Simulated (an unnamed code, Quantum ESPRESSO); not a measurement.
# 1T-ZrSe2, 1 layer: the gap on the mesh at a withheld member of a series

**Set-up.** Quantum ESPRESSO 7.5, PBE, SG15 norm-conserving. Cell and atoms are relaxed under PBE (GBRV files) and held. Screened hybrids with norm-conserving files, screening 0.106 per bohr, fixed occupations, a 9×9×1 mesh with exchange on 3×3×1 q points. Levels count from the potential in the middle of the vacuum. The series steps the share of short-range exact exchange (0.25 is HSE06, 0 is PBE).

```
share of short-range exact exchange  gap on the mesh (eV)
                                  0                 0.506
                                0.1                 0.798
                               0.15                 0.951
                                0.2                 1.108
                               0.25                 1.269
                                0.3                 1.433
```

**Question.** What is the gap on the mesh at 0.4?

By hand: The rows at 0.25 and 0.3 give a slope of (1.433 − (1.269))/(0.3 − (0.25)) = 3.28, so a straight line gives 1.761 eV. A parabola through these and the row at 0.2 gives 1.770 eV.

**Check.** 1.774 eV. The line misses by −0.013 and the parabola by −0.004 eV. Both misses are under 5 % of the step from the nearer row.

**Limits.** Gaps are those of the mesh; no spin-orbit coupling; the q mesh was not tested; the geometry stays that of PBE.

Wall times in the study that this comes from, which may hold more runs than are used here (ZrSe2, 3 atoms), all on 4 MPI ranks of Arm Neoverse V1, shared host:

| program | run | level | k-mesh | cutoff | runs | wall time |
| --- | --- | --- | --- | --- | --- | --- |
| Quantum ESPRESSO's pw.x | SCF | PBE | 9×9×1 | 60 Ry | 1 | 13 s |
| Quantum ESPRESSO's pp.x | post-processing | PBE | – | – | 1 | 0.76 s |
| Quantum ESPRESSO's pw.x | SCF | screened hybrid | 9×9×1 | 60 Ry | 5 | 58 to 86 s each |
| Quantum ESPRESSO's pp.x | post-processing | screened hybrid | – | – | 5 | 0.77 to 0.78 s each |
| Quantum ESPRESSO's pw.x | SCF | HSE06 | 9×9×1 | 60 Ry | 1 | 75 s |
| Quantum ESPRESSO's pp.x | post-processing | HSE06 | – | – | 1 | 0.78 s |

Each time is that of one step. Some steps read the files of earlier runs, which need not all be listed here.

[Logs are printed without paths, hosts, clocks, repeated set-up lines and the standing remarks that a program may print on its own settings, such as how far it seeks lower states.]
